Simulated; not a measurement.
## What other settings do to the phonons of Au(111) slab, 3 layers

Which inputs matter for the phonons of Au(111) slab, 3 layers, and which break the run?

Calculated with an electronic-structure code; DFT PBEsol, scalar-relativistic, plane waves, PAW; PAW set soft_1.

### Step 1. Set-up

The cell holds 3 atoms: 3 Au. Cell: a = 2.771 Å, b = 2.771 Å, c = 33.222 Å, α = 90.0°, β = 90.0°, γ = 120.0°. It derives from Au. Vacuum lies along c.

### Step 2. Modes at Γ

The cell comes from relaxations at this level that are not shown. The zone centre comes first: it holds the modes that light can see, as far as symmetry allows. No field response is asked, since the mesh shows no gap.

input.yaml

```yaml
crystal:
  lattice:
    - [2.7712744957, 0.0, 0.0]
    - [-1.3856372478, 2.3999941141, 0.0]
    - [0.0, 0.0, 33.22234776]
  atoms:
    - { symbol: Au, position: [0.0, 0.0, 0.1900980099] }
    - { symbol: Au, position: [0.3333333333, 0.6666666667, 0.2665552135] }
    - { symbol: Au, position: [0.6666666667, 0.3333333333, 0.3430124171] }
  periodic: [true, true, false]
kpoints:
  mp_grid: { grid: [18, 18, 1] }
hamiltonian:
  xc: pbesol
  pseudopotentials: { kind: paw, paw: { folder: soft_1 }, xc_functional: pbe }
scf:
  occupations: { method: methfessel_paxton, width: 0.2 }
output:
  eigenvalues: true
phonons:
  method: dfpt
```

Launch:

```
$ dft run input.yaml --threads 4 --pin off --max-ram 16384MiB --backend cpu --events-out ev --progress --plain --runs-dir out
```

Numbers of over 12 decimals in the logs are rounded to 6 here.

Log:

```text
Warning: crystal.symmetry: narrowed to the stabiliser of the run's FFT grids — unitary ops 12 → 6. A phonons.method: dfpt run fills in the rows of the dynamical matrix that it does not solve by its symmetry operations, which is exact only for operations that map its FFT grids onto themselves: filled in by any other, the frequencies could depend on the order in which like atoms are typed, or, by more than the grids' own error, on where the crystal sits among the grids' points. Excluded: 6 operations. The run can therefore solve more perturbations, solve them on more k-points, or both, and cost more. [rest of the remark cut]
Engine: dft, aarch64-unknown-linux-gnu
Pseudopotentials: kind: paw
Pseudopotential: Au, paw, valence charge 19, recommended cutoff 420 eV (normal), soft_1/Au.paw
Functional definition: PBEsol
  exchange = pbesol_x
  correlation = pbesol_c
Crystal: 3 atoms, lattice volume = 220.963 Å³
Basis set: ecut = 420 eV, 4347 PW (Γ), exchange–correlation on 40×40×450 points (8 copies of the dense FFT grid, shifted against one another)
Bands: 35, of which v1, the nominal top of the filled ones, is band 29 counted from 1 (28 counted from 0)
Symmetry: 12 space group operations
k-points: 91 of 324 (irreducible under 2 space group operations, time reversal used)
Non-local potential: Au, projectors of the file, l = 0: 3, l = 1: 2, l = 2: 2, l = 3: 1
PAW form: soft (Blöchl's): semilocal exchange-correlation on the pseudo side does not see the compensation charge
PAW frozen core: Au, regenerated for the run's functional, and the local potential with it (the file was generated under x = pbe(κ = 0.804, μ = 0.219515), c = pbe(β = 0.066725))
PAW one-centre angular grid: Au, 590 points (default); XC on 64 Gauss nodes
Initial density: superposition of atomic densities (neutral atoms: chi_scale 0, normalization atom)
Initial wavefunctions: pseudopotential atomic-orbital guess
Functional: x = pbesol(κ = 0.804, μ = 0.123457), c = pbesol(β = 0.046)
SCF iter   1: F=—  HF=-39026.717059 eV  |F-HF|=—  |Δ(HF+E_count)|=         —  Δρ=3.71e-2  dr2=3.46e0  ethr=3.10e-3  ⟨swp⟩=15.9  Hψ=24720  notcnv=0
preconditioner: auto → LDOS  [metal: Δε(μ)=0.024 eV  Ē_g=8.907 eV  σ=0.200 eV  W_gap=0.10  n_scr=22 (ndim 8)  ℏωp=14.4 eV  f_vac=0.732  D(μ)=1.39/eV (n_scr^D=10)  β→1.0]
SCF iter   2: F=—  HF=-39026.648396 eV  |F-HF|=—  |Δ(HF+E_count)|=   6.87e-2  S|Δr|=    0.00e0  Δρ=3.65e-2  dr2=2.72e0  ethr=3.10e-3  ⟨swp⟩=4.2  Hψ=10174  notcnv=0  defer=114
SCF iter   3: F=—  HF=-39025.752638 eV  |F-HF|=—  |Δ(HF+E_count)|=   8.96e-1  S|Δr|=    0.00e0  Δρ=2.83e-3  dr2=3.28e-2  ethr=3.10e-3  ⟨swp⟩=3.1  Hψ=8077  notcnv=0  defer=119
SCF iter   4: F=—  HF=-39025.760227 eV  |F-HF|=—  |Δ(HF+E_count)|=   7.59e-3  S|Δr|=    0.00e0  Δρ=1.72e-3  dr2=1.07e-2  ethr=5.76e-5  ⟨swp⟩=3.2  Hψ=7621  notcnv=0  defer=117
SCF iter   5: F=—  HF=-39025.758436 eV  |F-HF|=—  |Δ(HF+E_count)|=   1.79e-3  S|Δr|=    0.00e0  Δρ=5.16e-4  dr2=2.05e-4  ethr=1.88e-5  ⟨swp⟩=3.2  Hψ=6223  notcnv=0  defer=116
SCF iter   6: F=—  HF=-39025.758507 eV  |F-HF|=—  |Δ(HF+E_count)|=   7.08e-5  S|Δr|=    0.00e0  Δρ=1.53e-4  dr2=2.46e-5  ethr=3.60e-7  ⟨swp⟩=3.7  Hψ=7745  notcnv=0  defer=116
SCF iter   7: F=—  HF=-39025.758515 eV  |F-HF|=—  |Δ(HF+E_count)|=   7.95e-6  S|Δr|=    0.00e0  Δρ=4.68e-5  dr2=1.76e-6  ethr=4.31e-8  ⟨swp⟩=3.9  Hψ=7604  notcnv=0  defer=116
SCF iter   8: F=—  HF=-39025.758512 eV  |F-HF|=—  |Δ(HF+E_count)|=   3.17e-6  S|Δr|=    0.00e0  Δρ=5.35e-6  dr2=1.19e-7  ethr=3.08e-9  ⟨swp⟩=3.1  Hψ=7242  notcnv=0  defer=116
SCF iter   9: F=—  HF=-39025.758512 eV  |F-HF|=—  |Δ(HF+E_count)|=   5.03e-9  S|Δr|=    0.00e0  Δρ=4.16e-6  dr2=2.29e-8  ethr=2.08e-10  ⟨swp⟩=4.3  Hψ=8179  notcnv=0  defer=116
SCF iter  10: F=—  HF=-39025.758512 eV  |F-HF|=—  |Δ(HF+E_count)|=   1.78e-9  S|Δr|=    0.00e0  Δρ=1.03e-6  dr2=8.04e-10  ethr=4.01e-11  ⟨swp⟩=3.1  Hψ=6622  notcnv=0  defer=116
SCF iter  11: F=—  HF=-39025.758512 eV  |F-HF|=—  |Δ(HF+E_count)|=   3.77e-9  S|Δr|=    0.00e0  Δρ=2.25e-7  dr2=6.64e-11  ethr=1.41e-12  ⟨swp⟩=3.5  Hψ=7160  notcnv=0  defer=116
SCF iter  12: F=-39025.758512 eV  HF=-39025.758512 eV  |F-HF|=1.53e-10  |Δ(HF+E_count)|=   1.05e-9  S|Δr|=    0.00e0  Δρ=1.76e-8  dr2=4.94e-13  ethr=1.00e-12  ⟨swp⟩=26.1  Hψ=29240  notcnv=0
SCF 1 converged in 12 iterations: F = -39025.758512 eV  dr2 = 4.94e-13
  greatest PAW one-centre occupation: 1.000 electrons in one spin orbital (limit 2), on the Au atom at site 2 (counted from 0), in its partial waves of l = 0
DFPT response loops at Γ: preconditioner auto → none (partly filled bands, converged f_vac=0.731); β = 0.50; Broyden in place of MSR1
SCF converged after 12 iterations
Stability not checked: this state was not tested for a lower state beside it, because cold or Methfessel-Paxton smearing, or corrected tetrahedra, fill the levels in a way that the test cannot read (fill_not_monotonic; see scf.lower_state_search)
Free energy (F): -39025.758512 eV
Harris-Foulkes:  -39025.758512 eV  (|F-HF|=1.53e-10)
Internal energy: -39025.760003 eV  (E = F + TS)
E sigma→0 (E₀):  -39025.758885 eV
Entropy (-TS):   0.001491 eV (0.497 meV/atom)
Fermi energy:    -5.358244 eV
Step filling:    the computed levels leave a gap of 0.0000 eV = 0.0 smearing widths at the electron count; against every level under it full and every level over it empty, smearing changes F+E_penalty+E_count by +0.323 meV and its σ→0 estimate by -0.050 meV
--- Per-component energies (eV) ---
  E_band       = -2090.682961
  E_kinetic    = 1733.809862
  E_local      = -264704.374031  (includes V_loc(G=0)·N_el)
  E_nonlocal   = 304.290039
  E_hartree    = 131276.323815
  E_xc         = -641.144796
  E_vxc        = -781.522894  (∫ρ·V_xc dr)
  E_paw        = -28771.467015  (= ΣΔE_a)
  E_vpaw       = -1195.537983  (= ΣTr[D̂ρ^β])
  E_aug_tail   = 0.004664  (compensation charges beyond the density's cutoff)
  E_ewald      = 121775.868879
  E_core_change = 0.928581  (= ΣΔE_core)
  E_smearing   = 0.001491  (= −TS)
  E_closure    = -0.000000  (closes the sum)
  Σ components = -39025.758512   (vs F -39025.758512, Δ=0.00e0)
--- Band table (eV; the first three rows and the last of 91) ---
  k-point 0: bands = [... 25 lower, -7.6238, -7.6238, -7.3470, -7.3470, -7.3142, -5.5550, -0.8556 (-0.8564°), -0.1153 (-0.1521°), ... 2 higher]
  k-point 1: bands = [... 25 lower, -7.9046, -7.6357, -7.5703, -7.3500, -7.0208, -5.2165, -0.7937 (-0.7945°), -0.0329 (-0.0701°), ... 2 higher]
  k-point 2: bands = [... 25 lower, -8.2190, -7.8636, -7.6730, -7.3598, -6.6333, -4.4796, -0.6064 (-0.6070°), 0.2138 (0.1759°), ... 2 higher]
  k-point 90: bands = [... 25 lower, -7.5168, -7.0917, -4.6892, -3.8654, -2.2103, 0.7264, 1.5201, 1.8369, ... 2 higher]
  ° read free of the cell's end (the report's vacuum.weakly_bound_levels)
--- Phonons (Γ-DFPT): 6 representative perturbations + reference, on 91 of 324 k-points (Σ response iterations 28) ---
  ASR residual: 2.725e-5 → 0.000e0 eV/Å²; symmetrization residual: 2.758e-4 eV/Å²
  The last average, over the group as it would stand without the narrowing to the FFT grids, took up to 8.340e-6 eV/Å² of the zone centre's force constants
  ASR residual per site (eV/Å²): 2.00e-5 1.34e-5 2.73e-5
  Γ frequencies (cm⁻¹): 0.00 0.00 0.00 14.71 14.71 27.94 27.94 58.30 100.91
  non-analytic LO–TO correction: not included (Born effective charges unavailable; polar crystals: no LO–TO splitting at Γ)
```

It took 2 min on 4 threads of Arm Neoverse V2, shared host; peak memory 1.9 GiB.

Reading the cycles: dr2 is the Hartree energy of the density residual (eV), the measure of convergence; HF is the Harris–Foulkes estimate of the energy, which meets the free energy F at convergence.

Numbers from this step:

```yaml
gap_on_the_k_mesh: 0 eV
sum_rule_residual_before_enforcement: 2.73e-5 eV/Å²
point_group: -3m
area_per_atom: 2.217 Å²
highest_optical_mode_at_the_zone_centre_no_lo_to_term: 100.9 cm⁻¹
lowest_optical_zone_centre_mode: 14.71 cm⁻¹
```

Patterns of degenerate modes are one choice out of their space. Modes at Γ:

| mode | frequency (cm⁻¹) | symmetry |
| --- | --- | --- |
| 1 | 0.0 | acoustic |
| 2 | 0.0 | acoustic |
| 3 | 0.0 | acoustic |
| 4 | 14.7 | Eg |
| 5 | 14.7 | Eg |
| 6 | 27.9 | Eu |
| 7 | 27.9 | Eu |
| 8 | 58.3 | A1g |
| 9 | 100.9 | A2u |

Displacements in mode 4 (14.7 cm⁻¹), the largest set to 1:
```
Au1  1.00  0.00  0.00
Au2  0.00  0.00  0.00
Au3 -1.00  0.00  0.00
```

Displacements in mode 7 (27.9 cm⁻¹), the largest set to 1:
```
Au1 -0.50  0.15  0.00
Au2  1.00 -0.29  0.00
Au3 -0.50  0.15  0.00
```

Before it was imposed, the acoustic sum rule was missed by 2.7e-5 eV/Å². Small misses are needed for a sound result but don't prove that mesh and cutoff are converged. The lowest optical mode is real, 14.7 cm⁻¹.

### Step 3. Phonons on a q mesh

Stability and thermal properties need the whole zone. Linear response on a 6×6×1 q mesh gives force constants as far as a supercell of that size would.

input.yaml: that of step 2 with these lines changed.

```diff
@@ -21 +21,10 @@
   method: dfpt
+  qmesh: [6, 6, 1]
+  temperatures: { t_max: 1000, t_step: 50 }
+  qpath:
+    path:
+      - [0.0, 0.0, 0.0]
+      - [0.5, 0.0, 0.0]
+      - [0.33333333, 0.33333333, 0.0]
+      - [0.0, 0.0, 0.0]
+    npoints: 10
```

Log:

```text
[...]
Crystal: 3 atoms, lattice volume = 220.963 Å³
Basis set: ecut = 420 eV, 4347 PW (Γ), exchange–correlation on 40×40×450 points (8 copies of the dense FFT grid, shifted against one another)
Bands: 35, of which v1, the nominal top of the filled ones, is band 29 counted from 1 (28 counted from 0)
Symmetry: 12 space group operations
k-points: 37 of 324 (irreducible under 6 space group operations, time reversal used)
[...]
SCF iter   1: F=—  HF=-39026.716948 eV  |F-HF|=—  |Δ(HF+E_count)|=         —  Δρ=3.71e-2  dr2=3.46e0  ethr=3.10e-3  ⟨swp⟩=15.4  Hψ=9884  notcnv=0
[...]
SCF iter  12: F=-39025.758512 eV  HF=-39025.758512 eV  |F-HF|=1.89e-10  |Δ(HF+E_count)|=   1.19e-9  S|Δr|=    0.00e0  Δρ=5.62e-8  dr2=2.78e-12  ethr=1.00e-12  ⟨swp⟩=25.6  Hψ=11693  notcnv=0
SCF 1 converged in 12 iterations: F = -39025.758512 eV  dr2 = 2.78e-12
[...]
phonons: the bands overlap, so this run is a metal and interpolates without the dipole-dipole term. If the crystal is really an insulator or semiconductor, its LO-TO splitting is missing
NSCF: frozen V_eff on 37 k-points
WARN: eigensolver did not converge (k=7): 1 band(s) unlocked after 2 eigensolves, warm-restarted (20 sweeps on the last) at ethr=3.08e-12 eV (storage-precision floor; scheduled 1.00e-12 eV) (lowest unlocked band 34, counted from 0; max residual 8.12e-5 eV among the unlocked bands, 8.12e-5 eV over every band; other slots of this pass that fall short are told together in one closing line; warning suppressed until the next SCF loop or pass starts)
WARN: eigensolver did not converge in 12 slots of this pass, the one above among them; of largest residual over every band (k=32): 1 band(s) unlocked (lowest unlocked band 34, counted from 0; max residual 5.05e-3 eV among the unlocked bands, 5.05e-3 eV over every band); of lowest unlocked band (k=7): band 34
[...]
DFPT response loops at q = (0, 0, 0) (fractional): preconditioner auto → none (partly filled bands, converged f_vac=0.731); β = 0.50; Broyden in place of MSR1
[...]
SCF converged after 12 iterations
[...]
Free energy (F): -39025.758512 eV
[...]
Internal energy: -39025.760003 eV  (E = F + TS)
E sigma→0 (E₀):  -39025.758885 eV
Entropy (-TS):   0.001491 eV (0.497 meV/atom)
Fermi energy:    -5.358243 eV
[...]
--- Band table (eV; the first three rows and the last of 37) ---
  k-point 0: bands = [... 25 lower, -7.6238, -7.6238, -7.3470, -7.3470, -7.3142, -5.5550, -0.8556 (-0.8564°), -0.1153 (-0.1521°), ... 2 higher]
  k-point 1: bands = [... 25 lower, -7.9046, -7.6357, -7.5703, -7.3500, -7.0208, -5.2165, -0.7937 (-0.7945°), -0.0329 (-0.0701°), ... 2 higher]
  k-point 2: bands = [... 25 lower, -8.2190, -7.8636, -7.6730, -7.3598, -6.6333, -4.4796, -0.6064 (-0.6070°), 0.2138 (0.1759°), ... 2 higher]
  k-point 36: bands = [... 25 lower, -7.7095, -7.6040, -1.6642, -1.4134, -1.4134, 0.5930, 0.6552, 0.6552, ... 2 higher]
  ° read free of the cell's end (the report's vacuum.weakly_bound_levels)
--- Phonons (Γ-DFPT): 6 representative perturbations + reference (Σ response iterations 26) ---
  ASR residual: 7.015e-5 → 0.000e0 eV/Å²; symmetrization residual: 5.982e-5 eV/Å²
[...]
ASR residual per site (eV/Å²): 7.01e-5 3.32e-5 5.37e-5
  Γ frequencies (cm⁻¹): 0.00 0.00 0.00 14.71 14.71 27.94 27.94 58.30 100.90
--- Phonons (arbitrary-q DFPT): 7 irreducible q on the 6×6×1 mesh ---
  q = [0.0000, 0.0000, 0.0000] (star 1, of the zone-centre solve; hermiticity 2.43e-5, symmetrization 5.15e-11, taken by the last average 7.59e-7): -0.00 0.00 0.00 14.71 14.71 27.94 27.94 58.30 100.90
  q = [0.0000, 0.1667, 0.0000] (star 6, 9 solved perturbations on 171 of 324 k-point pairs; hermiticity 1.97e-5, symmetrization 3.27e-9, taken by the last average 1.95e-6): 11.67 40.43 41.29 44.91 50.34 72.64 86.09 94.32 102.97
[...]
q = [0.1667, 0.1667, 0.0000] (star 6, 6 solved perturbations in 1485 linear systems a pass and spin channel, the states on 324 of 324 k-point pairs; hermiticity 1.26e-5, symmetrization 2.30e-9, taken by the last average 3.32e-6): 26.28 43.81 72.26 74.84 77.18 82.06 127.19 131.06 135.63
[...]
sum rule: each row above includes the acoustic sum rule's correction from the zone centre's row sums; it moved no ω² by more than (0.31 cm⁻¹)²
  mesh force constants: q→R imaginary residual 8.68e-19; ASR residual 7.015e-5 → 0.000e0 eV/Å²; symmetrization residual 5.329e-15 eV/Å²
  interpolated dispersion: 31 rows × 9 modes
  density of states and harmonic sums: on the 30×30×1 q-mesh, interpolated from the force constants of a 6×6×1 supercell (no non-analytic term)
  largest difference from the sums on the solved wave vectors: F 2.79e-2 eV, S 3.48e-5 and C_V 6.89e-6 eV/K
  zero-point energy: 0.050456 eV/cell   skipped modes (ω ≤ 0): 3   left out of the sums: 3.70e-4 of the cell's modes: C_V's classical limit lies that fraction below 3 k_B per atom; for a crystal, a wire or a layer, F and S can be off by more, and a phonons.interpolated_qmesh denser along its periods is the remedy for the sampling
```

Wall time 34 min (4 threads); peak memory 4.7 GiB.

Numbers from this step:

```yaml
sum_rule_residual_before_enforcement: 7.01e-5 eV/Å²
lowest_frequency_on_the_path: 0 cm⁻¹
highest_frequency_on_the_path_or_at_a_solved_wavevector: 176.5 cm⁻¹
mean_frequency: 90.5 cm⁻¹
lowest_mode_on_the_q_mesh_acoustic_modes_at_gamma_apart: 11.67 cm⁻¹
zero_point_energy_per_atom: 16.82 meV
heat_capacity_at_300_k: 24.46 J/(mol atoms K)
vibrational_entropy_at_300_k: 49.73 J/(mol atoms K)
```

Frequencies (cm⁻¹) solved at each irreducible wavevector; negative means imaginary. Frequencies by wavevector, by row:

| q in reciprocal lattice units | star | mode 1 | mode 2 | mode 3 | mode 4 | mode 5 | mode 6 | mode 7 | mode 8 | mode 9 |
| --- | --- | --- | --- | --- | --- | --- | --- | --- | --- | --- |
| 0 0 0 | 1 | 0 | 0 | 0 | 14.7 | 14.7 | 27.9 | 27.9 | 58.3 | 100.9 |
| 0 0.1667 0 | 6 | 11.7 | 40.4 | 41.3 | 44.9 | 50.3 | 72.6 | 86.1 | 94.3 | 103 |
| 0 0.3333 0 | 6 | 32.1 | 46.7 | 71.8 | 72.3 | 74.9 | 78.9 | 144.7 | 146.7 | 153.4 |
| 0 -0.5 0 | 3 | 49.2 | 51.6 | 68.3 | 84.5 | 86.7 | 90.9 | 165.7 | 166.8 | 176.5 |
| 0.1667 0.1667 0 | 6 | 26.3 | 43.8 | 72.3 | 74.8 | 77.2 | 82.1 | 127.2 | 131.1 | 135.6 |
| 0.1667 0.3333 0 | 12 | 43.7 | 51.6 | 64.9 | 101.9 | 103.6 | 106.8 | 154.6 | 156.3 | 164.5 |
| 0.3333 0.3333 0 | 2 | 51.6 | 51.6 | 58 | 135 | 135 | 135.8 | 139.5 | 146.2 | 146.2 |

Symmetry leaves 7 wavevectors to solve. The lowest mode among them, the acoustic zeros apart, lies at q = (0, 0.167, 0) and is real, 11.7 cm⁻¹.

(Part 1 of 2 ends here.)

[Logs are printed without paths, hosts, clocks, repeated set-up lines and the standing remarks that a program may print on its own settings, such as how far it seeks lower states.]

[Hosts, paths, dates, database ids (printed as entryN), source tags and the programs' standing remarks are cut or masked in the printed files.]
